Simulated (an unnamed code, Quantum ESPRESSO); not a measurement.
# Mode couplings of AlIr in the L11 ordering in a second program, part 3 of 6

Each step names its level of theory.

So far, highest frequency, solved or plainly interpolated (cm⁻¹): step 4 (phonons and couplings with ph.x: Methfessel–Paxton smearing …) 370. The relaxed cell has a = 2.804, c = 12.047 Å (conventional setting).

The structure was built from a prototype and need not be the compound's stable phase.

## Step 5: Second program, ground state

Level of this step: DFT LDA, scalar-relativistic, plane waves, GBRV ultrasoft pseudopotentials (Quantum ESPRESSO).

ph.x needs a tightly converged ground state on the same k mesh; the cell is that of the step before.

The input, pw.in:

```
 &control
    calculation='scf',
    prefix='x',
    outdir='./tmp',
    pseudo_dir='./pseudo',
    tprnfor=.true.,
    tstress=.true.,
 /
 &system
    ibrav=0,
    nat=2,
    ntyp=2,
    ecutwfc=30.0,
    ecutrho=240.0,
    occupations='smearing',
    smearing='mp',
    degauss=0.01469973,
    nbnd=18,
 /
 &electrons
    conv_thr=1.0d-11,
    mixing_beta=0.5,
 /
ATOMIC_SPECIES
 Al     26.9815  Al.upf
 Ir    192.2170  Ir.upf
CELL_PARAMETERS angstrom
     3.640252157    1.657472084    1.657472084
     1.657472084    3.640252157    1.657472084
     1.657472084    1.657472084    3.640252157
ATOMIC_POSITIONS crystal
 Al     0.000000000   0.000000000   0.000000000
 Ir     0.500000000   0.500000000   0.500000000
K_POINTS automatic
 8 8 8 0 0 0
```

The run is started by

```bash
OMP_NUM_THREADS=1 mpirun -n 4 pw.x -nk 4 -in pw.in > pw.x.log
```

What it wrote:

```text
[banner, memory and clock lines left out]
Program PWSCF v.7.5

     Message from routine setup:
     using ibrav=0 with symmetry is DISCOURAGED, use correct ibrav instead

     G-vector sticks info

     bravais-lattice index     =            0
     lattice parameter (alat)  =       8.1819  a.u.
     unit-cell volume          =     184.5249 (a.u.)^3
     number of atoms/cell      =            2
     number of atomic types    =            2
     number of electrons       =        18.00
     number of Kohn-Sham states=           18
     kinetic-energy cutoff     =      30.0000  Ry
     charge density cutoff     =     240.0000  Ry
     scf convergence threshold =      1.0E-11
     mixing beta               =       0.5000
     number of iterations used =            8  plain     mixing
     Exchange-correlation= SLA  PZ   NOGX NOGC
                           (   1   1   0   0   0   0   0)

     celldm(1)=   8.181851  celldm(2)=   0.000000  celldm(3)=   0.000000
     celldm(4)=   0.000000  celldm(5)=   0.000000  celldm(6)=   0.000000

     crystal axes: (cart. coord. in units of alat)
               a(1) = (   0.840773   0.382819   0.382819 )
               a(2) = (   0.382819   0.840773   0.382819 )
               a(3) = (   0.382819   0.382819   0.840773 )

     reciprocal axes: (cart. coord. in units 2 pi/alat)
               b(1) = (  1.663252 -0.520373 -0.520373 )
               b(2) = ( -0.520373  1.663252 -0.520373 )
               b(3) = ( -0.520373 -0.520373  1.663252 )

     PseudoPot. # 1 for Al read from file:
     ./pseudo/Al.upf
     Pseudo is Ultrasoft + core correction, Zval =  3.0
     Using radial grid of  893 points,  3 beta functions with:
                l(1) =   0
                l(2) =   1
                l(3) =   2
     Q(r) pseudized with  8 coefficients,  rinner =    0.900   0.900   0.900
                                                       0.900   0.900

     PseudoPot. # 2 for Ir read from file:
     ./pseudo/Ir.upf
     Pseudo is Ultrasoft + core correction, Zval = 15.0
     Using radial grid of  983 points,  7 beta functions with:
                l(1) =   0
                l(2) =   0
                l(3) =   1
                l(4) =   1
                l(5) =   1
                l(6) =   2
                l(7) =   2
     Q(r) pseudized with  8 coefficients,  rinner =    1.400   1.400   1.400
                                                       1.400   1.400

     atomic species   valence    mass     pseudopotential
     Al                3.00    26.98150     Al( 1.00)
     Ir               15.00   192.21700     Ir( 1.00)

     12 Sym. Ops., with inversion, found

   Cartesian axes

     site n.     atom                  positions (alat units)
         1        Al     tau(   1) = (   0.0000000   0.0000000   0.0000000  )
         2        Ir     tau(   2) = (   0.8032055   0.8032055   0.8032055  )

     number of k points=    65  Methfessel-Paxton smearing, width (Ry)=  0.0147
                       cart. coord. in units 2pi/alat
        k(    1) = (   0.0000000   0.0000000   0.0000000), wk =   0.0039062
        k(    2) = (  -0.0650467  -0.0650467   0.2079065), wk =   0.0234375
        k(    3) = (  -0.1300933  -0.1300933   0.4158131), wk =   0.0234375
        k(    4) = (  -0.1951400  -0.1951400   0.6237196), wk =   0.0234375
        k(    5) = (   0.2601866   0.2601866  -0.8316261), wk =   0.0117188
        k(    6) = (  -0.1300933   0.1428599   0.1428599), wk =   0.0234375
        k(    7) = (  -0.1951400   0.0778132   0.3507664), wk =   0.0468750
        k(    8) = (  -0.2601866   0.0127665   0.5586729), wk =   0.0468750
        k(    9) = (   0.1951400   0.4680932  -0.8966728), wk =   0.0468750
        k(   10) = (   0.1300933   0.4030465  -0.6887663), wk =   0.0468750
        k(   11) = (   0.0650467   0.3379999  -0.4808597), wk =   0.0468750
        k(   12) = (   0.0000000   0.2729532  -0.2729532), wk =   0.0234375
        k(   13) = (  -0.2601866   0.2857197   0.2857197), wk =   0.0234375
        k(   14) = (  -0.3252333   0.2206731   0.4936263), wk =   0.0468750
        k(   15) = (   0.1300933   0.6759997  -0.9617195), wk =   0.0468750
        k(   16) = (   0.0650467   0.6109531  -0.7538129), wk =   0.0468750
[...]
k(   58) = (   0.8060930  -0.8316261  -0.2857197), wk =   0.0234375
        k(   59) = (   0.8060930  -0.5586729  -0.5586729), wk =   0.0234375
        k(   60) = (   0.2334396   0.2334396   0.2334396), wk =   0.0078125
        k(   61) = (   0.6887663   0.6887663  -1.2219061), wk =   0.0234375
        k(   62) = (   0.6237196   0.6237196  -1.0139996), wk =   0.0234375
        k(   63) = (   1.1440929  -0.7665795  -0.7665795), wk =   0.0234375
        k(   64) = (   1.0790462  -0.8316261  -0.5586729), wk =   0.0234375
        k(   65) = (  -0.3112528  -0.3112528  -0.3112528), wk =   0.0039062

     Dense  grid:    11515 G-vectors     FFT dimensions: (  45,  45,  45)

     Smooth grid:     4095 G-vectors     FFT dimensions: (  30,  30,  30)

     Initial potential from superposition of free atoms

     starting charge      17.4978, renormalised to      18.0000

     negative rho (up, down):  3.614E-01 0.000E+00
     Starting wfcs are   16 randomized atomic wfcs +    2 random wfcs

     Self-consistent Calculation

     iteration #  1     ecut=    30.00 Ry     beta= 0.50
     Davidson diagonalization with overlap
     ethr =  1.00E-02,  avg # of iterations =  5.8

     negative rho (up, down):  3.014E-01 0.000E+00

     total energy              =    -187.61723916 Ry
     estimated scf accuracy    <       2.23137159 Ry

     iteration #  2     ecut=    30.00 Ry     beta= 0.50
     Davidson diagonalization with overlap
     ethr =  1.00E-02,  avg # of iterations =  2.1

     negative rho (up, down):  3.191E-01 0.000E+00

     total energy              =    -188.24849689 Ry
     estimated scf accuracy    <       2.51473290 Ry

     iteration #  3     ecut=    30.00 Ry     beta= 0.50
     Davidson diagonalization with overlap
     ethr =  1.00E-02,  avg # of iterations =  1.0

     negative rho (up, down):  3.101E-01 0.000E+00

     total energy              =    -188.60580589 Ry
     estimated scf accuracy    <       0.01403201 Ry

     iteration #  4     ecut=    30.00 Ry     beta= 0.50
     Davidson diagonalization with overlap
     ethr =  7.80E-05,  avg # of iterations =  7.2

     negative rho (up, down):  3.101E-01 0.000E+00

     total energy              =    -188.60776774 Ry
     estimated scf accuracy    <       0.00607205 Ry

[...]
15.8253  18.7377  22.6482  23.3697  27.7105  28.0380  29.1719  29.9366
    32.2123  34.8906

          k =-0.1951-0.1951 0.6237 (   510 PWs)   bands (ev):

   -32.0525 -31.7676 -31.6739   9.2166  11.3229  12.5625  14.3160  15.2365
    17.3280  18.8224  21.2929  23.7183  26.6575  27.3120  27.7165  29.1759
    29.6718  33.0361

          k = 0.2602 0.2602-0.8316 (   508 PWs)   bands (ev):

   -32.1155 -31.7834 -31.6647  10.1867  11.1078  13.1216  13.3544  15.0949
    18.1462  20.0245  20.1120  24.1110  25.0879  27.7090  27.8092  28.3345
    29.1695  30.8434

          k =-0.1301 0.1429 0.1429 (   515 PWs)   bands (ev):

   -31.7411 -31.7175 -31.6911   6.1879  11.3537  13.6722  14.2364  14.5444
    16.0624  17.3900  22.3847  27.1554  28.2805  29.1727  29.5648  31.4358
    32.9391  34.4949

          k =-0.1951 0.0778 0.3508 (   511 PWs)   bands (ev):

   -31.8453 -31.7255 -31.7022   7.1429  11.9172  13.0312  13.5391  15.4571
    15.6583  18.0406  23.2917  24.7756  25.8054  29.1732  30.3360  31.5992
    31.7746  32.9251

          k =-0.2602 0.0128 0.5587 (   509 PWs)   bands (ev):

   -31.9848 -31.7798 -31.6806   8.7653  11.7641  12.9586  13.5586  14.9431
    16.9041  18.5737  21.5841  24.4906  25.1474  28.3400  29.0475  29.1941
    31.0708  34.6991

          k = 0.1951 0.4681-0.8967 (   508 PWs)   bands (ev):

[...]
30.8893  31.8281

          k = 0.1301 0.4030-0.6888 (   505 PWs)   bands (ev):

[...]
30.4248  33.1764

          k = 0.0650 0.3380-0.4809 (   510 PWs)   bands (ev):

[...]
31.0685  35.1076

          k = 0.0000 0.2730-0.2730 (   509 PWs)   bands (ev):

[...]
31.5406  33.0794

          k =-0.2602 0.2857 0.2857 (   511 PWs)   bands (ev):

[...]
34.3878  34.6110

          k =-0.3252 0.2207 0.4936 (   511 PWs)   bands (ev):

[...]
32.3124  34.8974

          k = 0.1301 0.6760-0.9617 (   509 PWs)   bands (ev):

[...]
k = 0.0650 0.6110-0.7538 (   507 PWs)   bands (ev):

[...]
k = 0.0000 0.5459-0.5459 (   505 PWs)   bands (ev):

[...]
k =-0.3903 0.4286 0.4286 (   510 PWs)   bands (ev):

[...]
k = 0.0650 0.8839-1.0268 (   509 PWs)   bands (ev):

[...]
k = 0.0000 0.8189-0.8189 (   500 PWs)   bands (ev):

[...]
k = 0.5204-0.5714-0.5714 (   516 PWs)   bands (ev):

[...]
k = 0.0778 0.0778 0.0778 (   517 PWs)   bands (ev):

[...]
k = 0.0128 0.0128 0.2857 (   517 PWs)   bands (ev):

[...]
k =-0.0523-0.0523 0.4936 (   518 PWs)   bands (ev):

[...]
k = 0.4030 0.4030-0.9617 (   503 PWs)   bands (ev):

[...]
k = 0.3380 0.3380-0.7538 (   512 PWs)   bands (ev):

[...]
k = 0.2730 0.2730-0.5459 (   510 PWs)   bands (ev):

[...]
k = 0.2079 0.2079-0.3380 (   511 PWs)   bands (ev):

[...]
k =-0.0523 0.2207 0.2207 (   516 PWs)   bands (ev):

[...]
k =-0.1173 0.1556 0.4286 (   514 PWs)   bands (ev):

[...]
k = 0.3380 0.6110-1.0268 (   512 PWs)   bands (ev):

[...]
k = 0.2730 0.5459-0.8189 (   507 PWs)   bands (ev):

[...]
k =-0.1824 0.3635 0.3635 (   517 PWs)   bands (ev):

[...]
k = 0.7283-0.6365-0.6365 (   514 PWs)   bands (ev):

[...]
k = 0.6632-0.7015-0.4286 (   511 PWs)   bands (ev):

[...]
k = 0.5982-0.7666-0.2207 (   501 PWs)   bands (ev):

[...]
k = 0.5331-0.8316-0.0128 (   504 PWs)   bands (ev):

[...]
k = 0.5982-0.4936-0.4936 (   515 PWs)   bands (ev):

[...]
k = 0.5331-0.5587-0.2857 (   510 PWs)   bands (ev):

[...]
k = 0.4681-0.3508-0.3508 (   514 PWs)   bands (ev):

[...]
k = 0.1556 0.1556 0.1556 (   514 PWs)   bands (ev):

[...]
k = 0.0906 0.0906 0.3635 (   517 PWs)   bands (ev):

[...]
k = 0.5459 0.5459-1.0918 (   512 PWs)   bands (ev):

[...]
k = 0.4809 0.4809-0.8839 (   511 PWs)   bands (ev):

[...]
k = 0.4158 0.4158-0.6760 (   510 PWs)   bands (ev):

[...]
k = 0.0255 0.2985 0.2985 (   515 PWs)   bands (ev):

[...]
k = 0.4809 0.7538-1.1569 (   516 PWs)   bands (ev):

[...]
k = 0.4158 0.6888-0.9490 (   517 PWs)   bands (ev):

[...]
k = 0.3508 0.6237-0.7410 (   513 PWs)   bands (ev):

[...]
k = 0.9362-0.7015-0.7015 (   524 PWs)   bands (ev):

[...]
k = 0.8711-0.7666-0.4936 (   517 PWs)   bands (ev):

[...]
k = 0.8061-0.8316-0.2857 (   514 PWs)   bands (ev):

[...]
32.9331  33.7610

          k = 0.8061-0.5587-0.5587 (   514 PWs)   bands (ev):

[...]
33.6165  33.8417

          k = 0.2334 0.2334 0.2334 (   511 PWs)   bands (ev):

[...]
31.0468  33.0415

          k = 0.6888 0.6888-1.2219 (   518 PWs)   bands (ev):

[...]
32.4527  33.0946

          k = 0.6237 0.6237-1.0140 (   518 PWs)   bands (ev):

   -31.8983 -31.7295 -31.6989   9.1121  10.2301  13.2136  13.8624  15.5783
    15.5874  15.9602  22.5111  26.7169  26.7360  29.1652  29.7805  31.4969
    33.1041  33.6626

          k = 1.1441-0.7666-0.7666 (   517 PWs)   bands (ev):

   -31.7412 -31.7215 -31.6911   8.2873   9.0804  13.5242  13.7653  14.5290
    15.9865  16.2053  25.9067  26.8256  27.9409  29.1698  30.5338  31.3919
    32.8889  33.0787

          k = 1.0790-0.8316-0.5587 (   520 PWs)   bands (ev):

   -31.8455 -31.7256 -31.7057   8.9788   9.8558  13.1465  13.7940  15.3914
    15.6711  15.8738  24.0159  25.3138  28.1452  29.1656  29.6226  32.1845
    33.2088  33.4966

          k =-0.3113-0.3113-0.3113 (   506 PWs)   bands (ev):

   -31.7308 -31.6748 -31.6748   8.2385   8.3158  13.3995  14.0949  14.0949
    16.3445  16.3445  25.4721  29.1698  29.3985  29.3985  31.0670  31.5640
    31.5640  31.9800

     the Fermi energy is    17.2050 ev

!    total energy              =    -188.60954541 Ry
     estimated scf accuracy    <          2.2E-12 Ry
     smearing contrib. (-TS)   =      -0.00007100 Ry
     internal energy E=F+TS    =    -188.60947441 Ry

     The total energy is F=E-TS. E is the sum of the following terms:
     one-electron contribution =     -43.86955537 Ry
     hartree contribution      =      34.82843661 Ry
     xc contribution           =     -54.70738590 Ry
     ewald contribution        =    -124.86096975 Ry

     convergence has been achieved in  11 iterations

     negative rho (up, down):  3.093E-01 0.000E+00

     Forces acting on atoms (cartesian axes, Ry/au):

     atom    1 type  1   force =     0.00000000    0.00000000    0.00000000
     atom    2 type  2   force =    -0.00000000    0.00000000    0.00000000

     Total force =     0.000000     Total SCF correction =     0.000000

     Computing stress (Cartesian axis) and pressure

     negative rho (up, down):  3.093E-01 0.000E+00
          total   stress  (Ry/bohr**3)                   (kbar)     P=        2.33
   0.00001587  -0.00002904  -0.00002904            2.33       -4.27       -4.27
  -0.00002904   0.00001587  -0.00002904           -4.27        2.33       -4.27
  -0.00002904  -0.00002904   0.00001587           -4.27       -4.27        2.33

     XML data file, charge density, pseudopotentials, collected wavefunctions
```

Numbers from this step:

| Property | Result |
| --- | --- |
| pressure | 0.233 GPa |

With these potentials, mesh and smearing the cell is at 0.23 GPa.

(Continued in part 4 of 6.)

[Logs are printed without paths, hosts, clocks, repeated set-up lines and the standing remarks that a program may print on its own settings, such as how far it seeks lower states.]

[Hosts, paths, dates, database ids (printed as entryN), source tags and the programs' standing remarks are cut or masked in the printed files.]
